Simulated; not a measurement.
# Calculated records

### Gaps and forces of Ge(100) slab, H on both faces (90 atoms) up the ladder of functionals

The cell holds 90 atoms: 54 Ge and 36 H. Its edges and angles: a = 12.002 Å, b = 12.002 Å, c = 20.839 Å, α = 90.0°, β = 90.0°, γ = 90.0°. It derives from Ge (diamond-structure). diamond-structure Ge (a = 5.658 A), (100) slab of 6 atomic planes, 3 x 3 surface cells, H on the broken bonds of both faces, 12 A of vacuum; displaced by a Gaussian of 0.02 A. Regions: slab, 54 atoms (54 Ge); hydrogen, 36 atoms (36 H). Vacuum lies along c.

| Quantity | Value |
| --- | --- |
| method | Kohn-Sham DFT, PBE, PAW (set soft_2), plane waves (and 4 further levels or steps) |
| program | unnamed code |
| settings of one run | cutoff 420 eV, 1×1×1 k-mesh, fixed occupations, threads 4, repeats 1×1×1, PAW set soft 2 |
| cost | 5 runs, 25 min in all on 4 threads of Arm Neoverse V1, shared host (the runs of this entry) |
| notes | One k-point samples the zone, so gaps and level spacings can miss the band edges. The program’s warnings: xc potential rough in thin density. The geometry was built by rule, was displaced at random and isn’t relaxed at this level: its force components are 0.40 eV/Å r.m.s. Only the Γ point is sampled, in a cell whose shortest periodic width is 12 Å. |
| free energy per atom | -2583.1256 eV/atom |
| r.m.s. force component | 0.4008 eV/Å |
| spacing of highest filled and lowest empty level | 1.222 eV |
| potential in mid-vacuum, over the Fermi level | 4.455 eV |
| wall time of the 5 DFT runs | 25 min |

In order of size, the gap is 1.06 eV (LDA), 1.18 eV (PBEsol), 1.22 eV (PBE), 1.59 eV (r2SCAN) and 2.04 eV (HSE06). Among the changes of functional, dispersion, potentials or spin set against this reference, functional r2SCAN (500 eV) moves the forces most, by 103 meV/Å r.m.s. (26 %).

[Hosts, paths, dates, database ids (printed as entryN), source tags and the programs' standing remarks are cut or masked in the printed files.]
